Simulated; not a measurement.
# GaAs/InP: short-period superlattices, part 5 of 7

Wanted: band edges and complex bands along the stacking of GaAs/InP. The crystals are GaAs zinc blende(001) and InP zinc blende(001), on a common net of side 4.066 Å (+0.0 % and -3.5 % against typed lattice constants near PBE's). Layer spacings come from each crystal relaxed along the normal on that net, and the joins take bond lengths estimated from both crystals. The stacks are then relaxed. The first steps treat the bulk crystals alone. r2SCAN has lattice constants of its own, so the true strain differs.

r2SCAN DFT, plane waves, PAW files (the session's first sound run).

So far. Step 14 (Minibands and complex bands along the stacking, atomic …): At the listed wavevectors the last open channel is at -0.05 eV and the next at +0.85 eV on the grid. At +0.40 eV, the grid energy nearest the filling level (the middle of the gap on the SCF mesh), the slowest state at the listed wavevectors decays with κ = 0.0665 Å⁻¹, its amplitude falling by e over 15 Å. Step 15 (Relaxing the interfaces, stack GaAs 8 / InP 8, atomic …): The largest force component on a free atom ends at 0.0025 eV/Å.

### 16. Band edges of the superlattice, atomic layers of each crystal 8×8, k-mesh 6×6×2

Another period, with its own band edges.

Contents of input.yaml:

```yaml
crystal:
  lattice:
    - [4.0658639918, 0.0, 0.0]
    - [0.0, 4.0658639918, 0.0]
    - [0.0, 0.0, 23.2882533087]
  atoms:
    - { symbol: As, position: [0.5, 0.0, -0.0016544813] }
    - { symbol: Ga, position: [0.5, 0.5, 0.0576436727] }
    - { symbol: As, position: [0.0, 0.5, 0.1176646665] }
    - { symbol: Ga, position: [0.0, 0.0, 0.1775556729] }
    - { symbol: As, position: [0.5, 0.0, 0.2374704859] }
    - { symbol: Ga, position: [0.5, 0.5, 0.2973886378] }
    - { symbol: As, position: [0.0, 0.5, 0.357182362] }
    - { symbol: Ga, position: [0.0, 0.0, 0.4170954659] }
    - { symbol: P, position: [0.5, 0.0, 0.4722964277] }
    - { symbol: In, position: [0.5, 0.5, 0.5379258019] }
    - { symbol: P, position: [0.0, 0.5, 0.6029545116] }
    - { symbol: In, position: [0.0, 0.0, 0.6680326026] }
    - { symbol: P, position: [0.5, 0.0, 0.7331360351] }
    - { symbol: In, position: [0.5, 0.5, 0.7982103182] }
    - { symbol: P, position: [0.0, 0.5, 0.8633886613] }
    - { symbol: In, position: [0.0, 0.0, 0.928441601] }
kpoints:
  mp_grid: { grid: [6, 6, 2] }
  band_path: { path: [VBM, CBM], npoints: 24 }
scf:
  occupations: { method: fixed }
  max_iter: 120
hamiltonian:
  xc: r2scan
output:
  eigenvalues: true
  write_potential: true
  write_density: true
  volumetric_format: npy
```

Run with:

```bash
> dft run input.yaml --threads 8 --pin off --max-ram 20480MiB --backend cpu --events-out ev --progress --plain --runs-dir out
```

Numbers of over 12 decimals in the logs are rounded to 6 here.

The program printed:

```text
[...]
Crystal: 16 atoms, lattice volume = 384.984 Å³
Basis set: ecut = 500 eV, 9877 PW (Γ), exchange–correlation on 120×120×720 points (64 copies of the dense FFT grid, shifted against one another)
Bands: 111, of which v1, the nominal top of the filled ones, is band 92 counted from 1 (91 counted from 0)
Symmetry: 4 space group operations
[...]
k-points: 32 of 72
[...]
--- Band table (eV; the first three rows and the last of 32) ---
  k-point 0: bands = [... 88 lower, 6.7020, 7.1916, 7.2945, 7.3889, 8.2363, 8.9827, 9.0880, 9.3342, ... 15 higher]
  k-point 1: bands = [... 88 lower, 6.9598, 7.0259, 7.1929, 7.3357, 8.7361, 8.9539, 9.0617, 9.0975, ... 15 higher]
  k-point 2: bands = [... 88 lower, 6.7052, 6.7736, 6.8915, 7.3022, 9.1708, 9.4163, 9.4639, 9.4930, ... 15 higher]
  k-point 31: bands = [... 88 lower, 4.6011, 4.6350, 4.6448, 4.6462, 9.2787, 9.3356, 9.4656, 9.5041, ... 15 higher]
[key lines of the parts left out:]
SCF converged after 9 iterations
Free energy (F): -60109.812295 eV
Fermi energy:    7.388909 eV
```

Run time: 3.4 min. Hardware: 8 threads of Arm Neoverse V2, shared host; peak memory 4.5 GiB; 27 min of CPU time.

Levels at VBM (eV): -6.59, -5.69, -5.68, -3.91, -3.90, -2.85, -2.76, -2.50, -2.45, -2.31, -2.28, -1.89, -1.88, -1.73, -1.70, -1.65, -1.62, -0.72, -0.71, -0.70, -0.69, -0.20, -0.09, 0.00, 0.85, 1.59, 1.70, 1.95, 1.99, 2.33, 2.35, 2.45, 2.72, 2.80, 2.89, 3.31, 3.46, 3.55, 3.65, 4.09.

The searched edges give 0.847 eV, as on the mesh.

For the gap on the k-mesh, step 7 gave 0.803 eV; this run, with 16 atoms and atomic layers of each crystal 8×8, gives 0.847 eV.

### 17. Minibands and complex bands along the stacking, atomic layers of each crystal 8×8, k-mesh 6×6×2

This step: r2SCAN DFT, plane waves, PAW files; complex bands by layer matching along the plane's normal.

The whole cell is now the period, so open channels are minibands and Im kz is the decay through the stack.

input.yaml: that of step 16 with these lines changed.

```diff
@@ -24,3 +24,2 @@
   mp_grid: { grid: [6, 6, 2] }
-  band_path: { path: [VBM, CBM], npoints: 24 }
 scf:
@@ -32,4 +31,6 @@
   eigenvalues: true
-  write_potential: true
-  write_density: true
-  volumetric_format: npy
+  transmission:
+    leads: [[0, 0]]
+    kpoints: [[0.0, 0.0], [0.5, 0.0]]
+    e_range: [-1.5, 2.35]
+    de: 0.05
```

The program printed:

```text
[...]
Crystal: 16 atoms, lattice volume = 384.984 Å³
Basis set: ecut = 500 eV, 9877 PW (Γ), exchange–correlation on 120×120×720 points (64 copies of the dense FFT grid, shifted against one another)
Bands: 111, of which v1, the nominal top of the filled ones, is band 92 counted from 1 (91 counted from 0)
Symmetry: 4 space group operations
[...]
k-points: 32 of 72
[...]
k-point 2: bands = [... 88 lower, 6.7052, 6.7736, 6.8915, 7.3022, 9.1708, 9.4163, 9.4639, 9.4930, ... 15 higher]
  k-point 31: bands = [... 88 lower, 4.6011, 4.6350, 4.6448, 4.6462, 9.2787, 9.3356, 9.4656, 9.5041, ... 15 higher]
--- Transmission ---
  basis      : 177 plane waves across, 32 finite elements along
  points     : 2, as listed
[...]
channels       : 0.000000e0 a spin
[...]
slowest decay  : 0.0663 /Å at (0.0000, 0.0000)
[key lines of the parts left out:]
SCF converged after 9 iterations
Free energy (F): -60109.812295 eV
Fermi energy:    7.388909 eV
```

It took 56 s on 8 threads; peak memory 3.5 GiB; 7.1 min of CPU time.

Lower lead, k parallel (0, 0); values up to 0.7739 1/Å, a degenerate pair printed once or twice; energies at which all values exceed this have no row. The Im kz of the slowest decaying states by energy, zero at the highest filled level on the SCF mesh:

```csv
energy (eV),decay 1 (Å⁻¹),decay 2 (Å⁻¹),decay 3 (Å⁻¹),decay 4 (Å⁻¹)
-1.50,-,-,-,-
-1.35,-,-,-,-
-1.20,0.0174,0.0383,-,-
-1.05,-,-,-,-
-0.90,0.0168,-,-,-
-0.75,-,-,-,-
-0.60,0.754,-,-,-
-0.40,0.0360,0.721,0.756,-
-0.25,0.0338,0.0744,0.696,0.732
-0.10,0.0389,0.0598,0.670,0.706
0.00,0.00403,0.0523,0.0994,0.652
0.05,0.0568,0.0848,0.121,0.643
0.20,0.0649,0.152,0.166,0.614
0.35,0.0669,0.189,0.197,0.585
0.50,0.0633,0.215,0.221,0.554
0.65,0.0528,0.235,0.240,0.521
0.80,0.0282,0.251,0.254,0.486
0.95,0.263,0.266,0.448,0.490
1.10,0.273,0.276,0.406,0.448
1.25,0.281,0.283,0.358,0.400
1.45,0.0214,0.280,0.288,0.290
1.60,0.0549,0.132,0.190,0.291
1.75,0.110,0.229,0.293,0.295
1.90,0.0776,0.190,0.293,0.295
2.05,0.0185,0.120,0.292,0.293
2.20,0.167,0.289,0.291,-
2.35,0.00509,0.0238,0.156,0.285
```

At the listed wavevectors the last open channel is at -0.05 eV and the next at +0.85 eV on the grid. At +0.40 eV, the grid energy nearest the filling level (the middle of the gap on the SCF mesh), the slowest state at the listed wavevectors decays with κ = 0.0663 Å⁻¹, its amplitude falling by e over 15 Å.

### 18. Relaxation, stack GaAs 10 / InP 10, atomic layers of each crystal 10×10

This step: r2SCAN DFT, plane waves, PAW files.

System of this step: GaAs (10) / InP (10). The cell holds 20 atoms: 5 As, 5 Ga, 5 P and 5 In. Its edges and angles: a = 4.066 Å, b = 4.066 Å, c = 29.119 Å, α = 90.0°, β = 90.0°, γ = 90.0°. Regions: 0: GaAs, 10 atoms (5 As and 5 Ga); 1: InP, 10 atoms (5 P and 5 In). The structure's axis is c.

The stack is relaxed at a fixed cell, since the spacings at the joins were only estimated. The total length stays as laid.

Contents of input.yaml:

```yaml
crystal:
  lattice:
    - [4.0658639918, 0.0, 0.0]
    - [0.0, 4.0658639918, 0.0]
    - [0.0, 0.0, 29.1188066528]
  atoms:
    - { symbol: As, position: [0.5, 0.0, 0.0] }
    - { symbol: Ga, position: [0.5, 0.5, 0.047988675] }
    - { symbol: As, position: [0.0, 0.5, 0.09597735] }
    - { symbol: Ga, position: [0.0, 0.0, 0.143966025] }
    - { symbol: As, position: [0.5, 0.0, 0.1919547] }
    - { symbol: Ga, position: [0.5, 0.5, 0.239943375] }
    - { symbol: As, position: [0.0, 0.5, 0.28793205] }
    - { symbol: Ga, position: [0.0, 0.0, 0.335920725] }
    - { symbol: As, position: [0.5, 0.0, 0.3839094] }
    - { symbol: Ga, position: [0.5, 0.5, 0.431898075] }
    - { symbol: P, position: [0.0, 0.5, 0.4718305896] }
    - { symbol: In, position: [0.0, 0.0, 0.5239585405] }
    - { symbol: P, position: [0.5, 0.0, 0.5760864914] }
    - { symbol: In, position: [0.5, 0.5, 0.6282144422] }
    - { symbol: P, position: [0.0, 0.5, 0.6803423931] }
    - { symbol: In, position: [0.0, 0.0, 0.732470344] }
    - { symbol: P, position: [0.5, 0.0, 0.7845982949] }
    - { symbol: In, position: [0.5, 0.5, 0.8367262458] }
    - { symbol: P, position: [0.0, 0.5, 0.8888541967] }
    - { symbol: In, position: [0.0, 0.0, 0.9409821476] }
kpoints:
  mp_grid: { grid: [6, 6, 2] }
scf:
  occupations: { method: fixed }
  max_iter: 120
hamiltonian:
  xc: r2scan
output:
  eigenvalues: false
  forces: true
relax:
  f_tol: 0.02
  max_steps: 40
```

The program printed:

```text
[...]
Crystal: 20 atoms, lattice volume = 481.370 Å³
Basis set: ecut = 500 eV, 12355 PW (Γ), exchange–correlation on 120×120×864 points (64 copies of the dense FFT grid, shifted against one another)
Bands: 138, of which v1, the nominal top of the filled ones, is band 115 counted from 1 (114 counted from 0)
Symmetry: 4 space group operations
[...]
k-points: 32 of 72
[...]
- { symbol: P, position: [0.0, 0.5, 0.473710] }
    - { symbol: In, position: [0.0, 0.0, 0.526220] }
    - { symbol: P, position: [0.5, 0.0, 0.578237] }
    - { symbol: In, position: [0.5, 0.5, 0.630302] }
    - { symbol: P, position: [0.0, 0.5, 0.682378] }
    - { symbol: In, position: [0.0, 0.0, 0.734440] }
    - { symbol: P, position: [0.5, 0.0, 0.786522] }
    - { symbol: In, position: [0.5, 0.5, 0.838580] }
    - { symbol: P, position: [0.0, 0.5, 0.890719] }
    - { symbol: In, position: [0.0, 0.0, 0.942763] }
[...]
[key lines of the parts left out:]
SCF converged after 2 iterations
Free energy (F): -75137.270508 eV
Fermi energy:    7.386861 eV
```

Elapsed: 3 min, on 8 threads; peak memory 4.7 GiB.

The largest force component on a free atom ends at 0.0024 eV/Å.

### 19. Band edges of the superlattice, atomic layers of each crystal 10×10, k-mesh 6×6×2

Another period, with its own band edges.

Contents of input.yaml:

```yaml
crystal:
  lattice:
    - [4.0658639918, 0.0, 0.0]
    - [0.0, 4.0658639918, 0.0]
    - [0.0, 0.0, 29.1188066528]
  atoms:
    - { symbol: As, position: [0.5, 0.0, -0.0013152959] }
    - { symbol: Ga, position: [0.5, 0.5, 0.0461290982] }
    - { symbol: As, position: [0.0, 0.5, 0.0941433821] }
    - { symbol: Ga, position: [0.0, 0.0, 0.1420549171] }
    - { symbol: As, position: [0.5, 0.0, 0.189998517] }
    - { symbol: Ga, position: [0.5, 0.5, 0.2379089657] }
    - { symbol: As, position: [0.0, 0.5, 0.2858332053] }
    - { symbol: Ga, position: [0.0, 0.0, 0.3337739381] }
    - { symbol: As, position: [0.5, 0.0, 0.3816081593] }
    - { symbol: Ga, position: [0.5, 0.5, 0.4295489814] }
    - { symbol: P, position: [0.0, 0.5, 0.4737103937] }
    - { symbol: In, position: [0.0, 0.0, 0.5262197215] }
    - { symbol: P, position: [0.5, 0.0, 0.5782368253] }
    - { symbol: In, position: [0.5, 0.5, 0.6303020414] }
    - { symbol: P, position: [0.0, 0.5, 0.6823782433] }
    - { symbol: In, position: [0.0, 0.0, 0.7344397788] }
    - { symbol: P, position: [0.5, 0.0, 0.7865219237] }
    - { symbol: In, position: [0.5, 0.5, 0.8385796346] }
    - { symbol: P, position: [0.0, 0.5, 0.8907185085] }
    - { symbol: In, position: [0.0, 0.0, 0.9427631216] }
kpoints:
  mp_grid: { grid: [6, 6, 2] }
  band_path: { path: [VBM, CBM], npoints: 24 }
scf:
  occupations: { method: fixed }
  max_iter: 120
hamiltonian:
  xc: r2scan
output:
  eigenvalues: true
  write_potential: true
  write_density: true
  volumetric_format: npy
```

The program printed:

```text
[...]
Crystal: 20 atoms, lattice volume = 481.370 Å³
Basis set: ecut = 500 eV, 12355 PW (Γ), exchange–correlation on 120×120×864 points (64 copies of the dense FFT grid, shifted against one another)
Bands: 138, of which v1, the nominal top of the filled ones, is band 115 counted from 1 (114 counted from 0)
Symmetry: 4 space group operations
[...]
k-points: 32 of 72
[...]
--- Band table (eV; the first three rows and the last of 32) ---
  k-point 0: bands = [... 111 lower, 6.8719, 7.1966, 7.2926, 7.3868, 8.2358, 8.9503, 9.0352, 9.2611, ... 19 higher]
  k-point 1: bands = [... 111 lower, 7.0469, 7.0953, 7.2357, 7.3622, 8.6069, 8.7852, 8.9789, 9.0413, ... 19 higher]
  k-point 2: bands = [... 111 lower, 6.8483, 6.8744, 6.9670, 7.2998, 9.1475, 9.3363, 9.3439, 9.4593, ... 19 higher]
  k-point 31: bands = [... 111 lower, 4.6232, 4.6278, 4.6692, 4.6926, 9.1909, 9.2637, 9.3075, 9.4146, ... 19 higher]
[key lines of the parts left out:]
SCF converged after 9 iterations
Free energy (F): -75137.270508 eV
Fermi energy:    7.386832 eV
```

Run time: 6.9 min. Hardware: 8 threads; peak memory 6.4 GiB.

Levels at VBM (eV): -6.61, -5.98, -5.95, -4.67, -4.67, -3.12, -3.11, -2.85, -2.77, -2.61, -2.55, -2.39, -2.36, -2.07, -2.04, -1.97, -1.94, -1.49, -1.48, -1.33, -1.31, -1.28, -1.26, -0.52, -0.52, -0.52, -0.52, -0.19, -0.09, 0.00, 0.85, 1.56, 1.65, 1.87, 1.90, 2.04, 2.07, 2.18, 2.26, 2.53.

The searched edges give 0.849 eV, as on the mesh.

For the gap on the k-mesh, step 7 gave 0.803 eV; this run, with 20 atoms and atomic layers of each crystal 10×10, gives 0.849 eV.

### 20. Minibands and complex bands along the stacking, atomic layers of each crystal 10×10, k-mesh 6×6×2

This step: r2SCAN DFT, plane waves, PAW files; complex bands by layer matching along the plane's normal.

The whole cell is now the period, so open channels are minibands and Im kz is the decay through the stack.

input.yaml: that of step 19 with these lines changed.

```diff
@@ -28,3 +28,2 @@
   mp_grid: { grid: [6, 6, 2] }
-  band_path: { path: [VBM, CBM], npoints: 24 }
 scf:
@@ -36,4 +35,6 @@
   eigenvalues: true
-  write_potential: true
-  write_density: true
-  volumetric_format: npy
+  transmission:
+    leads: [[0, 0]]
+    kpoints: [[0.0, 0.0], [0.5, 0.0]]
+    e_range: [-1.5, 2.35]
+    de: 0.05
```

The program printed:

```text
[...]
Crystal: 20 atoms, lattice volume = 481.370 Å³
Basis set: ecut = 500 eV, 12355 PW (Γ), exchange–correlation on 120×120×864 points (64 copies of the dense FFT grid, shifted against one another)
Bands: 138, of which v1, the nominal top of the filled ones, is band 115 counted from 1 (114 counted from 0)
Symmetry: 4 space group operations
[...]
k-points: 32 of 72
[...]
k-point 2: bands = [... 111 lower, 6.8483, 6.8744, 6.9670, 7.2998, 9.1475, 9.3363, 9.3439, 9.4593, ... 19 higher]
  k-point 31: bands = [... 111 lower, 4.6232, 4.6278, 4.6692, 4.6926, 9.1909, 9.2637, 9.3075, 9.4146, ... 19 higher]
--- Transmission ---
  basis      : 177 plane waves across, 40 finite elements along
  points     : 2, as listed
[...]
channels       : 0.000000e0 a spin
[...]
slowest decay  : 0.0662 /Å at (0.0000, 0.0000)
[key lines of the parts left out:]
SCF converged after 9 iterations
Free energy (F): -75137.270508 eV
Fermi energy:    7.386832 eV
```

Elapsed: 84 s, on 8 threads; peak memory 5 GiB; 11 min of CPU time.

At the listed wavevectors the last open channel is at -0.10 eV and the next at +0.85 eV on the grid. At +0.40 eV, the grid energy nearest the filling level (the middle of the gap on the SCF mesh), the slowest state at the listed wavevectors decays with κ = 0.0662 Å⁻¹, its amplitude falling by e over 15 Å.

### 21. Relaxation, stack GaAs 12 / InP 12, atomic layers of each crystal 12×12

This step: r2SCAN DFT, plane waves, PAW files.

System of this step: GaAs (12) / InP (12). The cell holds 24 atoms: 6 As, 6 Ga, 6 P and 6 In. Its edges and angles: a = 4.066 Å, b = 4.066 Å, c = 34.949 Å, α = 90.0°, β = 90.0°, γ = 90.0°. Regions: 0: GaAs, 12 atoms (6 As and 6 Ga); 1: InP, 12 atoms (6 P and 6 In). The structure's axis is c.

The stack is relaxed at a fixed cell, since the spacings at the joins were only estimated. The total length stays as laid.

Contents of input.yaml:

```yaml
crystal:
  lattice:
    - [4.0658639918, 0.0, 0.0]
    - [0.0, 4.0658639918, 0.0]
    - [0.0, 0.0, 34.9493599969]
  atoms:
    - { symbol: As, position: [0.5, 0.0, 0.0] }
    - { symbol: Ga, position: [0.5, 0.5, 0.0399827908] }
    - { symbol: As, position: [0.0, 0.5, 0.0799655816] }
    - { symbol: Ga, position: [0.0, 0.0, 0.1199483724] }
    - { symbol: As, position: [0.5, 0.0, 0.1599311632] }
    - { symbol: Ga, position: [0.5, 0.5, 0.1999139539] }
    - { symbol: As, position: [0.0, 0.5, 0.2398967447] }
    - { symbol: Ga, position: [0.0, 0.0, 0.2798795355] }
    - { symbol: As, position: [0.5, 0.0, 0.3198623263] }
    - { symbol: Ga, position: [0.5, 0.5, 0.3598451171] }
    - { symbol: As, position: [0.0, 0.5, 0.3998279079] }
    - { symbol: Ga, position: [0.0, 0.0, 0.4398106987] }
    - { symbol: P, position: [0.5, 0.0, 0.4730813271] }
    - { symbol: In, position: [0.5, 0.5, 0.5165128441] }
    - { symbol: P, position: [0.0, 0.5, 0.5599443611] }
    - { symbol: In, position: [0.0, 0.0, 0.6033758781] }
    - { symbol: P, position: [0.5, 0.0, 0.6468073951] }
    - { symbol: In, position: [0.5, 0.5, 0.6902389121] }
    - { symbol: P, position: [0.0, 0.5, 0.7336704291] }
    - { symbol: In, position: [0.0, 0.0, 0.7771019462] }
    - { symbol: P, position: [0.5, 0.0, 0.8205334632] }
    - { symbol: In, position: [0.5, 0.5, 0.8639649802] }
    - { symbol: P, position: [0.0, 0.5, 0.9073964972] }
    - { symbol: In, position: [0.0, 0.0, 0.9508280142] }
kpoints:
  mp_grid: { grid: [6, 6, 2] }
scf:
  occupations: { method: fixed }
  max_iter: 120
hamiltonian:
  xc: r2scan
output:
  eigenvalues: false
  forces: true
relax:
  f_tol: 0.02
  max_steps: 40
```

The program printed:

```text
[...]
Crystal: 24 atoms, lattice volume = 577.757 Å³
Basis set: ecut = 500 eV, 14823 PW (Γ), exchange–correlation on 120×120×1024 points (64 copies of the dense FFT grid, shifted against one another)
Bands: 166, of which v1, the nominal top of the filled ones, is band 138 counted from 1 (137 counted from 0)
Symmetry: 4 space group operations
[...]
k-points: 32 of 72
[...]
- { symbol: P, position: [0.0, 0.5, 0.561755] }
    - { symbol: In, position: [0.0, 0.0, 0.605146] }
    - { symbol: P, position: [0.5, 0.0, 0.648540] }
    - { symbol: In, position: [0.5, 0.5, 0.691928] }
    - { symbol: P, position: [0.0, 0.5, 0.735325] }
    - { symbol: In, position: [0.0, 0.0, 0.778710] }
    - { symbol: P, position: [0.5, 0.0, 0.822110] }
    - { symbol: In, position: [0.5, 0.5, 0.865492] }
    - { symbol: P, position: [0.0, 0.5, 0.908940] }
    - { symbol: In, position: [0.0, 0.0, 0.952312] }
[...]
[key lines of the parts left out:]
SCF converged after 2 iterations
Free energy (F): -90164.728551 eV
Fermi energy:    7.385709 eV
```

Run time: 5 min. Hardware: 8 threads; peak memory 6.3 GiB; 39 min of CPU time.

The largest force component on a free atom ends at 0.0022 eV/Å.

(Continued in part 6 of 7.)

[Logs are printed without paths, hosts, clocks, repeated set-up lines and the standing remarks that a program may print on its own settings, such as how far it seeks lower states.]

[Hosts, paths, dates, database ids (printed as entryN), source tags and the programs' standing remarks are cut or masked in the printed files.]
